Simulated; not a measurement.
# A breaking trace: apex to apex contact, between Rh (111) faces with pyramids, part 4 of 7

Wanted: the geometry, energy and conductance at each step of a pull.

DFT PBE, plane waves, PAW; relaxation of a junction, electrodes held but for their tips (the session's first sound run).

So far, conductance of the junction (G₀): step 3 (transmission, displacement 0 Å) 2.25; step 5 (displacement 0.3 Å) 1.60.

**7. Transmission, displacement 0.6 Å**

This step: DFT PBE, plane waves, PAW; transmission of a junction between electrodes.

The transmission is computed for this geometry in the same way.

input.yaml reads:

```yaml
crystal:
  lattice:
    - [8.1246569158, 0.0, 0.0]
    - [4.0623284579, 7.0361592861, 0.0]
    - [0.0, 0.0, 22.6290856394]
  atoms:
    - { symbol: Rh, position: [0.722222222, 0.722222222, 4.0e-10] }
    - { symbol: Rh, position: [0.722222222, 0.055555556, 4.0e-10] }
    - { symbol: Rh, position: [0.722222222, 0.388888889, 4.0e-10] }
    - { symbol: Rh, position: [0.055555556, 0.722222222, 4.0e-10] }
    - { symbol: Rh, position: [0.0555555557, 0.0555555557, 4.0e-10] }
    - { symbol: Rh, position: [0.0555555557, 0.3888888887, 4.0e-10] }
    - { symbol: Rh, position: [0.388888889, 0.722222222, 4.0e-10] }
    - { symbol: Rh, position: [0.3888888887, 0.0555555557, 4.0e-10] }
    - { symbol: Rh, position: [0.388888889, 0.388888889, 4.0e-10] }
    - { symbol: Rh, position: [0.8333333333, 0.8333333333, 0.0977172289] }
    - { symbol: Rh, position: [0.833333333, 0.166666667, 0.0977172289] }
    - { symbol: Rh, position: [0.833333333, 0.5, 0.0977172289] }
    - { symbol: Rh, position: [0.166666667, 0.833333333, 0.0977172289] }
    - { symbol: Rh, position: [0.1666666667, 0.1666666667, 0.0977172289] }
    - { symbol: Rh, position: [0.166666667, 0.5, 0.0977172289] }
    - { symbol: Rh, position: [0.5, 0.833333333, 0.0977172289] }
    - { symbol: Rh, position: [0.5, 0.166666667, 0.0977172289] }
    - { symbol: Rh, position: [0.5, 0.5, 0.0977172289] }
    - { symbol: Rh, position: [0.9444444443, 0.9444444443, 0.1954344569] }
    - { symbol: Rh, position: [0.944444444, 0.277777778, 0.1954344569] }
    - { symbol: Rh, position: [0.9444444443, 0.6111111113, 0.1954344569] }
    - { symbol: Rh, position: [0.277777778, 0.944444444, 0.1954344569] }
    - { symbol: Rh, position: [0.277777778, 0.277777778, 0.1954344569] }
    - { symbol: Rh, position: [0.277777778, 0.611111111, 0.1954344569] }
    - { symbol: Rh, position: [0.6111111113, 0.9444444443, 0.1954344569] }
    - { symbol: Rh, position: [0.611111111, 0.277777778, 0.1954344569] }
    - { symbol: Rh, position: [0.611111111, 0.611111111, 0.1954344569] }
    - { symbol: Rh, position: [0.3950243802, 0.3950243802, 0.2881922793] }
    - { symbol: Rh, position: [0.7099512396, 0.3950243802, 0.2881922793] }
    - { symbol: Rh, position: [0.3950243802, 0.7099512396, 0.2881922793] }
    - { symbol: Rh, position: [0.5, 0.5, 0.3796452188] }
    - { symbol: Rh, position: [0.5, 0.5, 0.5226375529] }
    - { symbol: Rh, position: [0.6049756198, 0.6049756198, 0.6140904924] }
    - { symbol: Rh, position: [0.2900487604, 0.6049756198, 0.6140904924] }
    - { symbol: Rh, position: [0.6049756198, 0.2900487604, 0.6140904924] }
    - { symbol: Rh, position: [0.388888889, 0.388888889, 0.7068483149] }
    - { symbol: Rh, position: [0.388888889, 0.722222222, 0.7068483149] }
    - { symbol: Rh, position: [0.3888888887, 0.0555555557, 0.7068483149] }
    - { symbol: Rh, position: [0.722222222, 0.388888889, 0.7068483149] }
    - { symbol: Rh, position: [0.722222222, 0.722222222, 0.7068483149] }
    - { symbol: Rh, position: [0.722222222, 0.055555556, 0.7068483149] }
    - { symbol: Rh, position: [0.0555555557, 0.3888888887, 0.7068483149] }
    - { symbol: Rh, position: [0.055555556, 0.722222222, 0.7068483149] }
    - { symbol: Rh, position: [0.0555555557, 0.0555555557, 0.7068483149] }
    - { symbol: Rh, position: [0.5, 0.5, 0.8045655429] }
    - { symbol: Rh, position: [0.5, 0.833333333, 0.8045655429] }
    - { symbol: Rh, position: [0.5, 0.166666667, 0.8045655429] }
    - { symbol: Rh, position: [0.833333333, 0.5, 0.8045655429] }
    - { symbol: Rh, position: [0.8333333333, 0.8333333333, 0.8045655429] }
    - { symbol: Rh, position: [0.833333333, 0.166666667, 0.8045655429] }
    - { symbol: Rh, position: [0.166666667, 0.5, 0.8045655429] }
    - { symbol: Rh, position: [0.166666667, 0.833333333, 0.8045655429] }
    - { symbol: Rh, position: [0.1666666667, 0.1666666667, 0.8045655429] }
    - { symbol: Rh, position: [0.611111111, 0.611111111, 0.9022827714] }
    - { symbol: Rh, position: [0.6111111113, 0.9444444443, 0.9022827714] }
    - { symbol: Rh, position: [0.611111111, 0.277777778, 0.9022827714] }
    - { symbol: Rh, position: [0.9444444443, 0.6111111113, 0.9022827714] }
    - { symbol: Rh, position: [0.9444444443, 0.9444444443, 0.9022827714] }
    - { symbol: Rh, position: [0.944444444, 0.277777778, 0.9022827714] }
    - { symbol: Rh, position: [0.277777778, 0.611111111, 0.9022827714] }
    - { symbol: Rh, position: [0.277777778, 0.944444444, 0.9022827714] }
    - { symbol: Rh, position: [0.277777778, 0.277777778, 0.9022827714] }
kpoints:
  mp_grid: { grid: [4, 4, 1] }
scf:
  occupations: { method: fermi_dirac, width: 0.1 }
hamiltonian:
  xc: pbe
output:
  transmission:
    leads: [[53, 0]]
    e_range: [-0.42, 0.42]
    de: 0.035
    kmesh: [4, 4]
  write_potential: true
  write_density: true
  volumetric_format: npy
```

On the command line:

```bash
$ dft run input.yaml --threads 16 --pin off --max-ram 61440MiB --backend cuda --events-out ev --progress --plain --runs-dir out --max-vram 78GiB
```

Numbers of over 12 decimals in the logs are rounded to 6 here.

The log of the run:

```text
[...]
Crystal: 62 atoms, lattice volume = 1293.623 Å³
Basis set: ecut = 420 eV, 25293 PW (Γ)
Bands: 633, of which v1, the nominal top of the filled ones, is band 527 counted from 1 (526 counted from 0)
Symmetry: 12 space group operations
[...]
k-points: 4 of 16
[...]
transmission: 160 of 160 steps passed
[...]
SCF converged after 10 iterations
[...]
--- Transmission ---
  basis      : 499 plane waves across, 40 finite elements along
  points     : 4, standing for a mesh of 4 x 4
  on the GPU : 4 of these points
[...]
filled         : 20.5 meV under the level at which it is neutral
    channels       : 1.462500e1 a spin
[...]
junction   : crystal 0 to crystal 0, -0.41 to 20.01 Å
    transmission   : 1.145745e0 a spin
[...]
resistance     : 6.2253e-3 Ω µm² beyond half of each lead's own
```

Elapsed: 1.9 min, on 1 × NVIDIA GB200 with 16 threads of Arm Neoverse V2, shared host; peak memory 6.2 GiB; 15 min of CPU time.

The conductance is 1.10 G₀. The conductance is 0.69 times that of the last run that gave one. The lead's Hamiltonian steps by 27.4 meV, which the program calls too much for a lead. The largest term of the program's error estimate is over 1000 %, from the steps of its leads' Hamiltonians or their offsets.

**8. Relaxing the junction, displacement 0.9 Å**

This step: DFT PBE, plane waves, PAW; relaxation of a junction, electrodes held but for their tips.

The electrodes are moved to a displacement of 0.9 Å, starting from the last relaxed geometry, with the added length put in thirds behind each tip atom and into one gap between the tips; the free atoms then relax.

The cell differs from the one that the last finished run ended in (c 22.629 → 22.929 Å).

input.yaml reads:

```yaml
crystal:
  lattice:
    - [8.1246569158, 0.0, 0.0]
    - [4.0623284579, 7.0361592861, 0.0]
    - [0.0, 0.0, 22.9290856394]
  atoms:
    - { symbol: Rh, position: [0.722222222, 0.722222222, 0.0] }
    - { symbol: Rh, position: [0.722222222, 0.055555556, 0.0] }
    - { symbol: Rh, position: [0.722222222, 0.388888889, 0.0] }
    - { symbol: Rh, position: [0.055555556, 0.722222222, 0.0] }
    - { symbol: Rh, position: [0.055555556, 0.055555556, 0.0] }
    - { symbol: Rh, position: [0.055555556, 0.388888889, 0.0] }
    - { symbol: Rh, position: [0.388888889, 0.722222222, 0.0] }
    - { symbol: Rh, position: [0.388888889, 0.055555556, 0.0] }
    - { symbol: Rh, position: [0.388888889, 0.388888889, 0.0] }
    - { symbol: Rh, position: [0.833333333, 0.833333333, 0.096438714] }
    - { symbol: Rh, position: [0.833333333, 0.166666667, 0.096438714] }
    - { symbol: Rh, position: [0.833333333, 0.5, 0.096438714] }
    - { symbol: Rh, position: [0.166666667, 0.833333333, 0.096438714] }
    - { symbol: Rh, position: [0.166666667, 0.166666667, 0.096438714] }
    - { symbol: Rh, position: [0.166666667, 0.5, 0.096438714] }
    - { symbol: Rh, position: [0.5, 0.833333333, 0.096438714] }
    - { symbol: Rh, position: [0.5, 0.166666667, 0.096438714] }
    - { symbol: Rh, position: [0.5, 0.5, 0.096438714] }
    - { symbol: Rh, position: [0.944444444, 0.944444444, 0.192877428] }
    - { symbol: Rh, position: [0.944444444, 0.277777778, 0.192877428] }
    - { symbol: Rh, position: [0.944444444, 0.611111111, 0.192877428] }
    - { symbol: Rh, position: [0.277777778, 0.944444444, 0.192877428] }
    - { symbol: Rh, position: [0.277777778, 0.277777778, 0.192877428] }
    - { symbol: Rh, position: [0.277777778, 0.611111111, 0.192877428] }
    - { symbol: Rh, position: [0.611111111, 0.944444444, 0.192877428] }
    - { symbol: Rh, position: [0.611111111, 0.277777778, 0.192877428] }
    - { symbol: Rh, position: [0.611111111, 0.611111111, 0.192877428] }
    - { symbol: Rh, position: [0.39502438, 0.39502438, 0.284421624] }
    - { symbol: Rh, position: [0.70995124, 0.39502438, 0.284421624] }
    - { symbol: Rh, position: [0.39502438, 0.70995124, 0.284421624] }
    - { symbol: Rh, position: [0.5, 0.5, 0.379039282] }
    - { symbol: Rh, position: [0.5, 0.5, 0.524522004] }
    - { symbol: Rh, position: [0.60497562, 0.60497562, 0.619139662] }
    - { symbol: Rh, position: [0.29004876, 0.60497562, 0.619139662] }
    - { symbol: Rh, position: [0.60497562, 0.29004876, 0.619139662] }
    - { symbol: Rh, position: [0.388888889, 0.388888889, 0.710683858] }
    - { symbol: Rh, position: [0.388888889, 0.722222222, 0.710683858] }
    - { symbol: Rh, position: [0.388888889, 0.055555556, 0.710683858] }
    - { symbol: Rh, position: [0.722222222, 0.388888889, 0.710683858] }
    - { symbol: Rh, position: [0.722222222, 0.722222222, 0.710683858] }
    - { symbol: Rh, position: [0.722222222, 0.055555556, 0.710683858] }
    - { symbol: Rh, position: [0.055555556, 0.388888889, 0.710683858] }
    - { symbol: Rh, position: [0.055555556, 0.722222222, 0.710683858] }
    - { symbol: Rh, position: [0.055555556, 0.055555556, 0.710683858] }
    - { symbol: Rh, position: [0.5, 0.5, 0.807122572] }
    - { symbol: Rh, position: [0.5, 0.833333333, 0.807122572] }
    - { symbol: Rh, position: [0.5, 0.166666667, 0.807122572] }
    - { symbol: Rh, position: [0.833333333, 0.5, 0.807122572] }
    - { symbol: Rh, position: [0.833333333, 0.833333333, 0.807122572] }
    - { symbol: Rh, position: [0.833333333, 0.166666667, 0.807122572] }
    - { symbol: Rh, position: [0.166666667, 0.5, 0.807122572] }
    - { symbol: Rh, position: [0.166666667, 0.833333333, 0.807122572] }
    - { symbol: Rh, position: [0.166666667, 0.166666667, 0.807122572] }
    - { symbol: Rh, position: [0.611111111, 0.611111111, 0.903561286] }
    - { symbol: Rh, position: [0.611111111, 0.944444444, 0.903561286] }
    - { symbol: Rh, position: [0.611111111, 0.277777778, 0.903561286] }
    - { symbol: Rh, position: [0.944444444, 0.611111111, 0.903561286] }
    - { symbol: Rh, position: [0.944444444, 0.944444444, 0.903561286] }
    - { symbol: Rh, position: [0.944444444, 0.277777778, 0.903561286] }
    - { symbol: Rh, position: [0.277777778, 0.611111111, 0.903561286] }
    - { symbol: Rh, position: [0.277777778, 0.944444444, 0.903561286] }
    - { symbol: Rh, position: [0.277777778, 0.277777778, 0.903561286] }
kpoints:
  mp_grid: { grid: [2, 2, 1] }
scf:
  occupations: { method: fermi_dirac, width: 0.1 }
hamiltonian:
  xc: pbe
relax:
  constraints:
    - { sites: [0, 1, 2, 3, 4, 5, 6, 7, 8, 9, 10, 11, 12, 13, 14, 15, 16, 17, 18, 19, 20, 21, 22, 23, 24, 25, 26, 35, 36, 37, 38, 39, 40, 41, 42, 43, 44, 45, 46, 47, 48, 49, 50, 51, 52, 53, 54, 55, 56, 57, 58, 59, 60, 61] }
  f_tol: 0.05
  max_steps: 45
```

The log of the run:

```text
[...]
Crystal: 62 atoms, lattice volume = 1310.773 Å³
Basis set: ecut = 420 eV, 25655 PW (Γ), exchange–correlation on 120×120×320 points (8 copies of the dense FFT grid, shifted against one another)
Bands: 633, of which v1, the nominal top of the filled ones, is band 527 counted from 1 (526 counted from 0)
Symmetry: 12 space group operations
[...]
k-points: 2 of 4
[...]
- { symbol: Rh, position: [0.055556, 0.722222, 0.0] }
    - { symbol: Rh, position: [0.055556, 0.055556, 0.0] }
    - { symbol: Rh, position: [0.055556, 0.388889, 0.0] }
    - { symbol: Rh, position: [0.388889, 0.722222, 0.0] }
    - { symbol: Rh, position: [0.388889, 0.055556, 0.0] }
    - { symbol: Rh, position: [0.388889, 0.388889, 0.0] }
[...]
- { symbol: Rh, position: [0.944444, 0.277778, 0.903561286] }
    - { symbol: Rh, position: [0.277777778, 0.611111, 0.903561286] }
    - { symbol: Rh, position: [0.277778, 0.944444, 0.903561286] }
    - { symbol: Rh, position: [0.277778, 0.277778, 0.903561286] }
[key lines of the parts left out:]
SCF converged after 4 iterations
```

Elapsed: 3 s, on 1 × NVIDIA GB200 with 16 threads; peak memory 1.5 GiB; 7.4 s of CPU time.

The steps of the relaxation:

| step | energy less that of the first step (eV) | largest force component (eV/Å) |
| --- | --- | --- |
| 1 | 0.0000 | 1.0814 |
| 2 | -0.1394 | 0.3982 |
| 3 | -0.1521 | 0.0198 |
| 4 | -0.1521 | 0.0200 |

Forces are held to the 12 operations that the run works with; a distortion that breaks them can't arise in this run.

The atoms that moved most (Å):

```csv
atom,dx,dy,dz,length
Rh31,0.000,0.000,-0.132,0.132
Rh32,0.000,0.000,0.132,0.132
Rh29,0.003,-0.002,-0.010,0.011
Rh28,-0.003,-0.002,-0.010,0.011
Rh30,0.000,0.003,-0.010,0.011
Rh34,-0.003,0.002,0.010,0.011
Rh35,0.000,-0.003,0.010,0.011
Rh33,0.003,0.002,0.010,0.011
```

The largest force component on a free atom ends at 0.020 eV/Å, under the limit of 0.05. The apex atoms end 3.60 Å apart.

**9. Transmission, displacement 0.9 Å**

This step: DFT PBE, plane waves, PAW; transmission of a junction between electrodes.

The transmission is computed for this geometry in the same way.

input.yaml reads:

```yaml
crystal:
  lattice:
    - [8.1246569158, 0.0, 0.0]
    - [4.0623284579, 7.0361592861, 0.0]
    - [0.0, 0.0, 22.9290856394]
  atoms:
    - { symbol: Rh, position: [0.722222222, 0.722222222, 0.0] }
    - { symbol: Rh, position: [0.722222222, 0.055555556, 0.0] }
    - { symbol: Rh, position: [0.722222222, 0.388888889, 0.0] }
    - { symbol: Rh, position: [0.055555556, 0.722222222, 0.0] }
    - { symbol: Rh, position: [0.0555555557, 0.0555555557, 0.0] }
    - { symbol: Rh, position: [0.0555555557, 0.3888888887, 0.0] }
    - { symbol: Rh, position: [0.388888889, 0.722222222, 0.0] }
    - { symbol: Rh, position: [0.3888888887, 0.0555555557, 0.0] }
    - { symbol: Rh, position: [0.388888889, 0.388888889, 0.0] }
    - { symbol: Rh, position: [0.8333333333, 0.8333333333, 0.096438714] }
    - { symbol: Rh, position: [0.833333333, 0.166666667, 0.096438714] }
    - { symbol: Rh, position: [0.833333333, 0.5, 0.096438714] }
    - { symbol: Rh, position: [0.166666667, 0.833333333, 0.096438714] }
    - { symbol: Rh, position: [0.1666666667, 0.1666666667, 0.096438714] }
    - { symbol: Rh, position: [0.166666667, 0.5, 0.096438714] }
    - { symbol: Rh, position: [0.5, 0.833333333, 0.096438714] }
    - { symbol: Rh, position: [0.5, 0.166666667, 0.096438714] }
    - { symbol: Rh, position: [0.5, 0.5, 0.096438714] }
    - { symbol: Rh, position: [0.9444444443, 0.9444444443, 0.192877428] }
    - { symbol: Rh, position: [0.944444444, 0.277777778, 0.192877428] }
    - { symbol: Rh, position: [0.9444444443, 0.6111111113, 0.192877428] }
    - { symbol: Rh, position: [0.277777778, 0.944444444, 0.192877428] }
    - { symbol: Rh, position: [0.277777778, 0.277777778, 0.192877428] }
    - { symbol: Rh, position: [0.277777778, 0.611111111, 0.192877428] }
    - { symbol: Rh, position: [0.6111111113, 0.9444444443, 0.192877428] }
    - { symbol: Rh, position: [0.611111111, 0.277777778, 0.192877428] }
    - { symbol: Rh, position: [0.611111111, 0.611111111, 0.192877428] }
    - { symbol: Rh, position: [0.3947934991, 0.3947934991, 0.2839746881] }
    - { symbol: Rh, position: [0.7104130018, 0.3947934991, 0.2839746881] }
    - { symbol: Rh, position: [0.3947934991, 0.7104130018, 0.2839746881] }
    - { symbol: Rh, position: [0.5, 0.5, 0.3732669194] }
    - { symbol: Rh, position: [0.5, 0.5, 0.5302943666] }
    - { symbol: Rh, position: [0.6052065009, 0.6052065009, 0.6195865979] }
    - { symbol: Rh, position: [0.2895869982, 0.6052065009, 0.6195865979] }
    - { symbol: Rh, position: [0.6052065009, 0.2895869982, 0.6195865979] }
    - { symbol: Rh, position: [0.388888889, 0.388888889, 0.710683858] }
    - { symbol: Rh, position: [0.388888889, 0.722222222, 0.710683858] }
    - { symbol: Rh, position: [0.3888888887, 0.0555555557, 0.710683858] }
    - { symbol: Rh, position: [0.722222222, 0.388888889, 0.710683858] }
    - { symbol: Rh, position: [0.722222222, 0.722222222, 0.710683858] }
    - { symbol: Rh, position: [0.722222222, 0.055555556, 0.710683858] }
    - { symbol: Rh, position: [0.0555555557, 0.3888888887, 0.710683858] }
    - { symbol: Rh, position: [0.055555556, 0.722222222, 0.710683858] }
    - { symbol: Rh, position: [0.0555555557, 0.0555555557, 0.710683858] }
    - { symbol: Rh, position: [0.5, 0.5, 0.807122572] }
    - { symbol: Rh, position: [0.5, 0.833333333, 0.807122572] }
    - { symbol: Rh, position: [0.5, 0.166666667, 0.807122572] }
    - { symbol: Rh, position: [0.833333333, 0.5, 0.807122572] }
    - { symbol: Rh, position: [0.8333333333, 0.8333333333, 0.807122572] }
    - { symbol: Rh, position: [0.833333333, 0.166666667, 0.807122572] }
    - { symbol: Rh, position: [0.166666667, 0.5, 0.807122572] }
    - { symbol: Rh, position: [0.166666667, 0.833333333, 0.807122572] }
    - { symbol: Rh, position: [0.1666666667, 0.1666666667, 0.807122572] }
    - { symbol: Rh, position: [0.611111111, 0.611111111, 0.903561286] }
    - { symbol: Rh, position: [0.6111111113, 0.9444444443, 0.903561286] }
    - { symbol: Rh, position: [0.611111111, 0.277777778, 0.903561286] }
    - { symbol: Rh, position: [0.9444444443, 0.6111111113, 0.903561286] }
    - { symbol: Rh, position: [0.9444444443, 0.9444444443, 0.903561286] }
    - { symbol: Rh, position: [0.944444444, 0.277777778, 0.903561286] }
    - { symbol: Rh, position: [0.277777778, 0.611111111, 0.903561286] }
    - { symbol: Rh, position: [0.277777778, 0.944444444, 0.903561286] }
    - { symbol: Rh, position: [0.277777778, 0.277777778, 0.903561286] }
kpoints:
  mp_grid: { grid: [4, 4, 1] }
scf:
  occupations: { method: fermi_dirac, width: 0.1 }
hamiltonian:
  xc: pbe
output:
  transmission:
    leads: [[53, 0]]
    e_range: [-0.42, 0.42]
    de: 0.035
    kmesh: [4, 4]
  write_potential: true
  write_density: true
  volumetric_format: npy
```

The log of the run:

```text
[...]
Crystal: 62 atoms, lattice volume = 1310.773 Å³
Basis set: ecut = 420 eV, 25655 PW (Γ)
Bands: 633, of which v1, the nominal top of the filled ones, is band 527 counted from 1 (526 counted from 0)
Symmetry: 12 space group operations
[...]
k-points: 4 of 16
[...]
transmission: 164 of 164 steps passed
[...]
SCF converged after 10 iterations
[...]
--- Transmission ---
  basis      : 499 plane waves across, 41 finite elements along
  points     : 4, standing for a mesh of 4 x 4
  on the GPU : 4 of these points
[...]
filled         : 21.2 meV under the level at which it is neutral
    channels       : 1.462500e1 a spin
[...]
junction   : crystal 0 to crystal 0, -0.41 to 20.31 Å
    transmission   : 8.642996e-1 a spin
[...]
resistance     : 8.6020e-3 Ω µm² beyond half of each lead's own
```

Run time: 1.8 min. Hardware: 1 × NVIDIA GB200 with 16 threads; peak memory 6.3 GiB.

The conductance is 0.811 G₀. The conductance is 0.74 times that of the last run that gave one. The lead's Hamiltonian steps by 28.2 meV, which the program calls too much for a lead. The largest term of the program's error estimate is over 1000 %, from the steps of its leads' Hamiltonians or their offsets.

[end of part 4 of 7]

[Logs are printed without paths, hosts, clocks, repeated set-up lines and the standing remarks that a program may print on its own settings, such as how far it seeks lower states.]

[Hosts, paths, dates, database ids (printed as entryN), source tags and the programs' standing remarks are cut or masked in the printed files.]
